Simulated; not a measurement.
# Quasiparticle gap of SnS2/SnS2 (1T multilayer)

Wanted: the fundamental gap of SnS2/SnS2 (1T multilayer) with a many-body correction, and what it costs.

Main program and level: unnamed code; PBE, then G0W0 on it, plane waves, PAW.

### Step 1. Set-up

The cell holds 6 atoms: 2 Sn and 4 S. Its edges and angles: a = 3.700 Å, b = 3.700 Å, c = 44.800 Å, α = 90.0°, β = 90.0°, γ = 120.0°. Regions: layer 1 (SnS2), 3 atoms (1 Sn and 2 S); layer 2 (SnS2), 3 atoms (1 Sn and 2 S). Vacuum lies along c.

The start is a generated structure, not a measured one. At the settings of the band run the largest force is still 0.09 eV/Å. The Coulomb interaction is cut off across the vacuum.

### Step 2. Relaxation

A relaxation at this level of theory: leftover forces would pass straight into the levels.

This step: DFT, PBE-D3(BJ), plane waves, PAW; PAW set soft_1.

input.yaml reads:

```yaml
crystal:
  lattice:
    - [3.7, 0.0, 0.0]
    - [-1.85, 3.204293994, 0.0]
    - [0.0, 0.0, 44.8]
  atoms:
    - { symbol: Sn, position: [0.0, 0.0, 0.4341517857] }
    - { symbol: S, position: [0.3333333333, 0.6666666667, 0.4665178572] }
    - { symbol: S, position: [0.6666666667, 0.3333333333, 0.4017857142] }
    - { symbol: Sn, position: [0.0, 0.0, 0.5658482143] }
    - { symbol: S, position: [0.3333333333, 0.6666666667, 0.5982142858] }
    - { symbol: S, position: [0.6666666667, 0.3333333333, 0.5334821428] }
  periodic: [true, true, false]
kpoints:
  mp_grid: { grid: [6, 6, 1] }
hamiltonian:
  xc: pbe
  dispersion: d3bj
  pseudopotentials: { kind: paw, paw: { folder: soft_1 } }
scf:
  occupations: { method: fermi_dirac, width: 0.02 }
relax:
  f_tol: 0.01
  max_steps: 100
  cell: {}
```

Launch:

```
> dft run input.yaml --threads 3 --pin off --max-ram 92160MiB --backend cuda --events-out ev --progress --plain --runs-dir out --devices 1 --max-vram 13GiB
```

Numbers of over 12 decimals in the logs are rounded to 6 here.

What it wrote:

```text
GPUs: using 1 of 1 available (devices: 1).
Engine: dft, x86_64-unknown-linux-gnu
Pseudopotentials: kind: paw
Pseudopotential: Sn, paw, valence charge 14, recommended cutoff 420 eV (normal), soft_1/Sn.paw
Pseudopotential: S, paw, valence charge 6, recommended cutoff 420 eV (normal), soft_1/S.paw
Functional definition: PBE
  parameter kappa = 0.804
  parameter beta = 0.066725
  exchange = pbe_x(kappa = kappa, mu = beta*pi^2/3)
  correlation = pbe_c(beta = beta)
device memory: the entry about to start is reckoned to put 4.4 GiB on a device that reports 44.2 GiB free (of which the cap on the GPU budget leaves the run 13.0 GiB)
GPU FFT provider: cuFFT
GPU libraries: cuBLAS 13.8.2, cuFFT 12.4.0, cuSOLVER 12.3.4
Crystal: 6 atoms, lattice volume = 531.144 Å³
Basis set: ecut = 420 eV, 10433 PW (Γ), exchange–correlation on 50×50×600 points (8 copies of the dense FFT grid, shifted against one another)
Bands: 32, of which v1, the nominal top of the filled ones, is band 26 counted from 1 (25 counted from 0)
Symmetry: 12 space group operations
Space group: P-3m1 (ITA 164), of the structure as read, at distance tolerance 8.1e-5 Å
k-points: 7 of 36
Non-local potential: Sn, projectors of the file, l = 0: 2, l = 1: 2, l = 2: 2, l = 3: 1
Non-local potential: S, projectors of the file, l = 0: 2, l = 1: 2, l = 2: 1
PAW form: soft (Blöchl's): semilocal exchange-correlation on the pseudo side does not see the compensation charge
PAW one-centre angular grid: Sn, 590 points (default); XC on 64 Gauss nodes
PAW one-centre angular grid: S, 110 points (default); XC on 64 Gauss nodes
Initial density: superposition of atomic densities (neutral atoms: chi_scale 0, normalization atom)
Initial wavefunctions: pseudopotential atomic-orbital guess
GPU buffer pool allocated for 187500 grid points (all kernels)
GPU transforms: local potential and band sums: pruned to the plane-wave sphere, on 25×25×300
Functional: x = pbe(κ = 0.804, μ = 0.219515), c = pbe(β = 0.066725)
SCF iter   1: F=—  HF=-15661.737911 eV  |F-HF|=—  |Δ(HF+E_count)|=         —  Δρ=2.08e-2  dr2=3.64e0  ethr=3.10e-3  ⟨swp⟩=18.1  Hψ=1931  notcnv=0
preconditioner: auto → Resta (q_TF=auto, 1.852 Å⁻¹)  ε∞=1.6  [insulator: Δε(μ)=2.101 eV  Ē_g=15.133 eV  σ=0.020 eV  W_gap=1.00  n_scr=26 (ndim 8)  ℏωp=11.6 eV  f_vac=0.718  D(μ)=0.00/eV (n_scr^D=0)  ε∞_Penn≈1.6  vacuum switching on, ρ_ref=1.7e-2 e/Å³]
SCF iter   2: F=—  HF=-15660.721591 eV  |F-HF|=—  |Δ(HF+E_count)|=    1.02e0  Δρ=8.63e-3  dr2=3.39e-1  ethr=3.10e-3  ⟨swp⟩=5.0  Hψ=629  notcnv=0  defer=13
SCF iter   3: F=—  HF=-15660.677545 eV  |F-HF|=—  |Δ(HF+E_count)|=   4.40e-2  Δρ=4.14e-3  dr2=6.28e-2  ethr=6.52e-4  ⟨swp⟩=3.9  Hψ=450  notcnv=0  defer=13
SCF iter   4: F=—  HF=-15660.678162 eV  |F-HF|=—  |Δ(HF+E_count)|=   6.17e-4  Δρ=1.00e-3  dr2=5.01e-3  ethr=1.21e-4  ⟨swp⟩=3.4  Hψ=455  notcnv=0  defer=13
SCF iter   5: F=—  HF=-15660.679280 eV  |F-HF|=—  |Δ(HF+E_count)|=   1.12e-3  Δρ=3.70e-4  dr2=5.50e-3  ethr=9.64e-6  ⟨swp⟩=3.4  Hψ=480  notcnv=0  defer=13
SCF iter   6: F=—  HF=-15660.678770 eV  |F-HF|=—  |Δ(HF+E_count)|=   5.10e-4  Δρ=1.55e-4  dr2=6.78e-4  ethr=9.64e-6  ⟨swp⟩=3.0  Hψ=330  notcnv=0  defer=13
SCF iter   7: F=—  HF=-15660.678606 eV  |F-HF|=—  |Δ(HF+E_count)|=   1.63e-4  Δρ=4.47e-5  dr2=3.04e-5  ethr=1.30e-6  ⟨swp⟩=2.1  Hψ=277  notcnv=0  defer=13
SCF iter   8: F=—  HF=-15660.678646 eV  |F-HF|=—  |Δ(HF+E_count)|=   4.02e-5  Δρ=1.23e-5  dr2=2.04e-6  ethr=5.84e-8  ⟨swp⟩=3.4  Hψ=488  notcnv=0  defer=13
SCF iter   9: F=-15660.678647 eV  HF=-15660.678647 eV  |F-HF|=1.15e-8  |Δ(HF+E_count)|=   2.64e-7  Δρ=2.68e-6  dr2=2.95e-8  ethr=1.92e-10  ⟨swp⟩=6.3  Hψ=1387  notcnv=0
SCF 1 converged in 9 iterations: F = -15660.678647 eV  dr2 = 2.95e-8
  greatest PAW one-centre occupation: 0.993 electrons in one spin orbital (limit 2), on the Sn atom at site 3 (counted from 0), in its partial waves of l = 2
relax step   1: F+E_penalty+E_count = -15660.67864666 eV  Δ(F+E_penalty+E_count) = +0.000e0 eV  max|allowed force component| = 2.328e-1 eV/Å  Δτ_max = 0.0000 Å  P = -0.809 N/m  Ω = 531.144 Å³  fix = [c, alpha, beta]  reactions: c +0.000 N/m  (9 SCF iters, dr2 threshold 1.00e-7 eV, accepted)
[...]
relax step   2: F+E_penalty+E_count = -15660.63733896 eV  Δ(F+E_penalty+E_count) = +4.131e-2 eV  max|allowed force component| = 5.492e-1 eV/Å  Δτ_max = 0.1916 Å  P = +0.211 N/m  Ω = 513.877 Å³  energy of the carried Pulay correction = +3.569e-4 eV  fix = [c, alpha, beta]  (8 SCF iters, dr2 threshold 6.00e-7 eV, rejected (line search))
[...]
relax step   3: F+E_penalty+E_count = -15660.69922704 eV  Δ(F+E_penalty+E_count) = -2.058e-2 eV  max|allowed force component| = 1.737e-2 eV/Å  Δτ_max = 0.0531 Å  P = -0.408 N/m  Ω = 524.077 Å³  energy of the carried Pulay correction = +1.447e-4 eV  fix = [c, alpha, beta]  reactions: c -0.000 N/m  (12 SCF iters, accepted)
[...]
relax step   4: F+E_penalty+E_count = -15660.69991310 eV  Δ(F+E_penalty+E_count) = -6.861e-4 eV  max|allowed force component| = 2.118e-2 eV/Å  Δτ_max = 0.0153 Å  P = +0.249 N/m  Ω = 521.155 Å³  energy of the carried Pulay correction = +2.051e-4 eV  fix = [c, alpha, beta]  reactions: c +0.000 N/m  (8 SCF iters, dr2 threshold 1.18e-7 eV, accepted)
[...]
relax step   5: F+E_penalty+E_count = -15660.70010724 eV  Δ(F+E_penalty+E_count) = -1.941e-4 eV  max|allowed force component| = 1.698e-3 eV/Å  Δτ_max = 0.0089 Å  P = -0.012 N/m  Ω = 522.408 Å³  energy of the carried Pulay correction = +1.791e-4 eV  fix = [c, alpha, beta]  reactions: c -0.000 N/m  (6 SCF iters, dr2 threshold 4.40e-8 eV, accepted)
[...]
relax step   6: F+E_penalty+E_count = -15660.69993728 eV  Δ(F+E_penalty+E_count) = +1.700e-4 eV  max|allowed force component| = 1.693e-3 eV/Å  Δτ_max = 0.0000 Å  P = -0.013 N/m  Ω = 522.408 Å³  fix = [c, alpha, beta]  reactions: c -0.000 N/m  stress off target by 1.27e-2 N/m on what of the cell is left free  SCF on the basis re-selected at this cell (its energy is not comparable with the rows above)  (7 SCF iters)
basis re-selected at this cell: Δ(F+E_penalty+E_count) = +1.700e-4 eV, ΔP = -0.001 N/m vs the last step (what re-selecting the basis moved, of the pressure what is left beyond the Pulay correction that the steps carried, after the strain that the cell walked since its last selection, with what the two solves' SCF thresholds leave and, on support functions, any second-order correction that the steps lacked; it is no m [...]
SCF converged after 7 iterations
Free energy (F): -15660.699937 eV
Harris-Foulkes:  -15660.699937 eV  (|F-HF|=1.86e-10)
Internal energy: -15660.699937 eV  (E = F + TS)
E sigma→0 (E₀):  -15660.699937 eV
Fermi energy:    -5.971487 eV
--- Per-component energies (eV) ---
  E_band       = -918.569701
  E_kinetic    = 757.797231
  E_local      = -163006.357919  (includes V_loc(G=0)·N_el)
  E_nonlocal   = 428.751049
  E_hartree    = 81041.120894
  E_xc         = -604.570785
  E_vxc        = -488.045485  (∫ρ·V_xc dr)
  E_paw        = -11178.214809  (= ΣΔE_a)
  E_vpaw       = -692.956999  (= ΣTr[D̂ρ^β])
  E_aug_tail   = 0.000588  (compensation charges beyond the density's cutoff)
  E_ewald      = 76902.440617
  E_disp       = -1.666803  (pairwise vdW)
  E_smearing   = -0.000000  (= −TS)
  E_closure    = 0.000000  (closes the sum)
  Σ components = -15660.699937   (vs F -15660.699937, Δ=0.00e0)
--- Forces (eV/Å), atoms counted from 1 ---
  atom   1  Sn    -0.00000000    -0.00000000     0.00145732
  atom   2  S      0.00000000    -0.00000000    -0.00169344
  atom   3  S      0.00000000     0.00000000    -0.00169014
  atom   4  Sn     0.00000000     0.00000000    -0.00145732
  atom   5  S      0.00000000    -0.00000000     0.00169014
  atom   6  S      0.00000000     0.00000000     0.00169344
  max |Σ_I F_I| component: 3.61e-17 eV/Å
--- 2D stress c σ (N/m, compression-positive) ---
       -0.012661      -0.000000      -0.000000
       -0.000000      -0.012661      -0.000000
       -0.000000      -0.000000      -0.000000
  P = ½ c Tr σ = -0.0127 N/m
--- Band table (eV; the first three rows and the last of 7) ---
  k-point 0: bands = [... 22 lower, -6.9276, -6.9276, -6.8513, -6.8513, -4.5600, -3.9086, -2.9591, -2.9228, ... 2 higher]
  k-point 1: bands = [... 22 lower, -7.6883, -6.9202, -6.8654, -6.7395, -3.9406, -3.7450, -2.1458, -1.9347, ... 2 higher]
  k-point 2: bands = [... 22 lower, -7.4796, -7.0595, -7.0506, -6.8640, -4.8181, -4.5408, -1.9033, -1.7706, ... 2 higher]
  k-point 6: bands = [... 22 lower, -7.7313, -7.7313, -7.1411, -7.1411, -4.4157, -3.8543, -0.9772, -0.9772, ... 2 higher]
--- Relaxed structure (5 steps of the walk, 4 accepted, 1 SCFs on fresh bases) ---
  F+E_penalty+E_count = -15660.69993728 eV   max|allowed force component| = 1.693e-3 eV/Å   (the final SCF, on the basis selected at the relaxed cell)
  cell:  # Å, volume = 522.4084 Å³
    - [3.669448, 0.0, 0]
    - [-1.834724, 3.177835, 0]
    - [0, 0, 44.8]
  atoms:
    - { symbol: Sn, position: [0, 0, 0.435221] }
    - { symbol: S, position: [0.333333, 0.666667, 0.468232] }
    - { symbol: S, position: [0.666667, 0.333333, 0.402159] }
    - { symbol: Sn, position: [0, 0, 0.564779] }
    - { symbol: S, position: [0.333333, 0.666667, 0.597841] }
    - { symbol: S, position: [0.666667, 0.333333, 0.531768] }
```

Run time: 26 s. Hardware: 1 × NVIDIA H100 80GB HBM3 (shared by 6 runs) with 3 threads of AMD EPYC 7R13 (Zen 3), shared host; peak memory 1 GiB.

Step by step:

```
step  energy less that of the first step (eV)  largest force component (eV/Å)  volume (Å³)
   1                                   0.0000                          0.2328       531.14
   2                                   0.0413                          0.5492       513.88
   3                                  -0.0206                          0.0174       524.08
   4                                  -0.0213                          0.0212       521.15
   5                                  -0.0215                          0.0017       522.41
  6*                                  -0.0213                          0.0017       522.41
```

Relaxation steps marked * repeat the geometry before them on a plane-wave basis chosen anew for their cell, so energy and pressure can jump there. Relaxation step 2 was tried and not accepted.

The run keeps the 12 symmetry operations that it works with, so distortions that break them were not tested.

```
cell as run  before  after  change
      a (Å)   3.700  3.669  -0.8 %
      b (Å)   3.700  3.669  -0.8 %
```

The atoms that moved most (Å, along periodic axes as changes of fractional coordinates times the final cell, across vacuum about the mean position):

```
atom     dx     dy      dz  length
  S6  0.000  0.000  -0.077   0.077
  S2  0.000  0.000   0.077   0.077
 Sn4  0.000  0.000  -0.048   0.048
 Sn1  0.000  0.000   0.048   0.048
  S3  0.000  0.000   0.017   0.017
  S5  0.000  0.000  -0.017   0.017
```

Final coordinates:

```cif
data_structure
_symmetry_space_group_name_H-M 'P 1'
_symmetry_Int_Tables_number 1
_cell_length_a 3.6694
_cell_length_b 3.6694
_cell_length_c 44.8000
_cell_angle_alpha 90.000
_cell_angle_beta 90.000
_cell_angle_gamma 120.000
_cell_volume 522.41
loop_
_atom_site_label
_atom_site_type_symbol
_atom_site_fract_x
_atom_site_fract_y
_atom_site_fract_z
_atom_site_occupancy
Sn1 Sn 0.00000 0.00000 0.43522 1
S2 S 0.33333 0.66667 0.46823 1
S3 S 0.66667 0.33333 0.40216 1
Sn4 Sn 0.00000 0.00000 0.56478 1
S5 S 0.33333 0.66667 0.59784 1
S6 S 0.66667 0.33333 0.53177 1
```

### Step 3. Bands along the symmetry lines

Levels along a band path, at the cheap level, show where the edges lie and whether the meshes to come will hold them.

This step: DFT, PBE, plane waves, PAW; PAW set soft_1.

The cell differs from the one that the last finished run ended in (c 44.800 → 40.700 Å).

input.yaml reads:

```yaml
crystal:
  lattice:
    - [3.6694479733, 0.0, 0.0]
    - [-1.8347239866, 3.1778351627, 0.0]
    - [0.0, 0.0, 40.7]
  atoms:
    - { symbol: Sn, position: [0.0, 0.0, 0.4286956786] }
    - { symbol: S, position: [0.3333333333, 0.6666666667, 0.4650319667] }
    - { symbol: S, position: [0.6666666667, 0.3333333333, 0.3923029132] }
    - { symbol: Sn, position: [0.0, 0.0, 0.5713043214] }
    - { symbol: S, position: [0.3333333333, 0.6666666667, 0.6076970868] }
    - { symbol: S, position: [0.6666666667, 0.3333333333, 0.5349680333] }
  periodic: [true, true, false]
kpoints:
  mp_grid: { grid: [6, 6, 1] }
  band_path:
    path:
      - [0, 0, 0]
      - [0.5, 0, 0]
      - [0.3333333333333, 0.3333333333333, 0]
      - [0, 0, 0]
    npoints: 10
hamiltonian:
  xc: pbe
  pseudopotentials: { kind: paw, paw: { folder: soft_1 } }
scf:
  occupations: { method: fermi_dirac, width: 0.02 }
  n_extra_bands: 6
output:
  eigenvalues: true
  forces: true
  stress: true
  write_density: true
  write_potential: true
  elf: true
  volumetric_format: npy
```

What it wrote:

```text
[...]
GPUs: using 1 of 1 available (devices: 1).
[...]
GPU FFT provider: cuFFT
GPU libraries: cuBLAS 13.8.2, cuFFT 12.4.0, cuSOLVER 12.3.4
Crystal: 6 atoms, lattice volume = 474.599 Å³
Basis set: ecut = 420 eV, 9221 PW (Γ), exchange–correlation on 50×50×576 points (8 copies of the dense FFT grid, shifted against one another)
Bands: 32, of which v1, the nominal top of the filled ones, is band 26 counted from 1 (25 counted from 0)
Symmetry: 12 space group operations
[...]
k-points: 7 of 36
[...]
GPU buffer pool allocated for 180000 grid points (all kernels)
[...]
SCF iter   1: F=—  HF=-15660.062102 eV  |F-HF|=—  |Δ(HF+E_count)|=         —  Δρ=2.18e-2  dr2=3.57e0  ethr=3.10e-3  ⟨swp⟩=18.1  Hψ=1928  notcnv=0
[...]
SCF iter  11: F=-15659.033128 eV  HF=-15659.033128 eV  |F-HF|=1.18e-8  |Δ(HF+E_count)|=   1.23e-7  Δρ=1.55e-6  dr2=1.51e-8  ethr=1.92e-10  ⟨swp⟩=28.9  Hψ=3094  notcnv=0
SCF 1 converged in 11 iterations: F = -15659.033128 eV  dr2 = 1.51e-8
[...]
NSCF: frozen V_eff on 31 k-points
SCF converged after 11 iterations
Free energy (F): -15659.033128 eV
[...]
Internal energy: -15659.033128 eV  (E = F + TS)
E sigma→0 (E₀):  -15659.033128 eV
Fermi energy:    -5.971483 eV
[...]
--- Forces (eV/Å), atoms counted from 1 ---
  atom   1  Sn    -0.00000000     0.00000000    -0.06693036
  atom   2  S     -0.00000000     0.00000000    -0.02512756
  atom   3  S      0.00000000    -0.00000000    -0.08854441
  atom   4  Sn     0.00000000    -0.00000000     0.06693036
  atom   5  S     -0.00000000     0.00000000     0.08854441
  atom   6  S      0.00000000    -0.00000000     0.02512756
  max |Σ_I F_I| component: 3.56e-17 eV/Å
--- 2D stress c σ (N/m, compression-positive) ---
        2.416338      -0.000000       0.000000
       -0.000000       2.416338       0.000000
        0.000000       0.000000       0.000000
  P = ½ c Tr σ = 2.4163 N/m
--- Band table (eV; the first three rows and the last of 7) ---
  k-point 0: bands = [... 22 lower, -6.9276, -6.9276, -6.8513, -6.8513, -4.5600, -3.9085, -2.9592, -2.9228, ... 2 higher]
  k-point 1: bands = [... 22 lower, -7.6883, -6.9201, -6.8653, -6.7394, -3.9406, -3.7450, -2.1458, -1.9347, ... 2 higher]
  k-point 2: bands = [... 22 lower, -7.4796, -7.0595, -7.0505, -6.8640, -4.8181, -4.5408, -1.9033, -1.7706, ... 2 higher]
  k-point 6: bands = [... 22 lower, -7.7313, -7.7313, -7.1411, -7.1411, -4.4157, -3.8543, -0.9773, -0.9773, ... 2 higher]
```

The job ended after 9 s (1 × NVIDIA H100 80GB HBM3 (shared by 6 runs) with 3 threads; peak memory 1.1 GiB; 16 s of CPU time).

This step gave:

```
filled bands                    : 26
gap                             : 1.519 eV
valence top at                  : k = (0.150, 0.000, 0.000)
conduction bottom at            : M
least direct gap                : 1.734 eV
cell height                     : 40.70 Å
thickness between outer atoms   : 8.767 Å
ionisation potential (top face) : 6.739 eV
electron affinity (top face)    : 5.220 eV
```

The gap is indirect, with the least direct gap 0.21 eV higher.

Electronic bands along the path, in eV, zero at the top of the highest nominally filled band:

```
  point  band 23  band 24  band 25  band 26  band 27  band 28  band 29  band 30
      Γ    -0.19    -0.19    -0.11    -0.11     2.18     2.83     3.78     3.82
halfway    -0.89    -0.21    -0.21    -0.05     2.37     2.70     4.81     5.05
      M    -0.70    -0.50    -0.42    -0.21     1.52     1.67     4.65     4.77
halfway    -0.96    -0.79    -0.53    -0.30     2.23     2.36     5.53     5.75
      K    -0.99    -0.99    -0.40    -0.40     2.32     2.88     5.76     5.76
halfway    -0.96    -0.81    -0.46    -0.04     2.82     2.83     5.47     5.59
      Γ    -0.19    -0.19    -0.11    -0.11     2.18     2.83     3.78     3.82
```

ELF in the ca plane at fractional y = 0.000, with atoms of Sn within 0.2 Å of it. It is the smooth field of the valence electrons, not physical close to the nuclei.

Ten even steps from '0' (0.00) to '9' (0.76), each cell a mean:
```
00000000000000000000122000232100000012200023
00000000000000000012333212333210001233321233
00000000000000001346664333456641003566433345
00000000000000013689986323589973016898632358
00000000000000024799997312589984027999731258
00000000000000014799997322589984027999732258
00000000000000002467875323478762015787532347
00000000000000000123443322345421002344332234
00000000000000000001233101232100000123310123
00000000000000000000122000132000000012200013
```
Columns run along c (16.0 Å, from fractional 0.21 to 0.61 of the cell), rows up along a (3.7 Å). Atoms in or near the plane, at fractional coordinates: Sn at (0.43, 0.00), Sn at (0.57, 0.00).

Electrostatic potential energy in the ca plane at fractional y = 0.000, with atoms of Sn within 0.2 Å of it. With pseudopotentials it is smooth inside the atoms' cores, unlike the true potential.

Ten even steps from '0' (-33 eV) to '9' (0 eV), each cell a mean:
```
99999999999999999999860386047999999986038603
99999999999999999999873000168999999987300016
99999999999999999999887534678899999988753467
99999999999999999998888877888899999888887788
99999999999999999998778888887789999877888888
99999999999999999998788888887889999878888888
99999999999999999998887666788899999888766678
99999999999999999999885201478999999988520147
99999999999999999999871042058999999987104205
99999999999999999999860598037999999986059813
```
Columns run along c (16.0 Å, from fractional 0.21 to 0.61 of the cell; values clipped at the 3rd and 97th percentile), rows up along a (3.7 Å). Atoms in or near the plane, at fractional coordinates: Sn at (0.43, 0.00), Sn at (0.57, 0.00).

[end of part 1 of 2]

[Paths, hosts, dates, memory and timing lines, banners, echoed tables and standing remarks are left out of the program output.]

[Logs are printed without paths, hosts, clocks, repeated set-up lines and the standing remarks that a program may print on its own settings, such as how far it seeks lower states.]

[Runs of the session that timed out or met a known fault of the program may be left out.]

[Cells called generated may have been cut or substituted from an entry of the Crystallography Open Database or the Materials Project.]

[Hosts, paths, dates, database ids (printed as entryN), source tags and the programs' standing remarks are cut or masked in the printed files.]
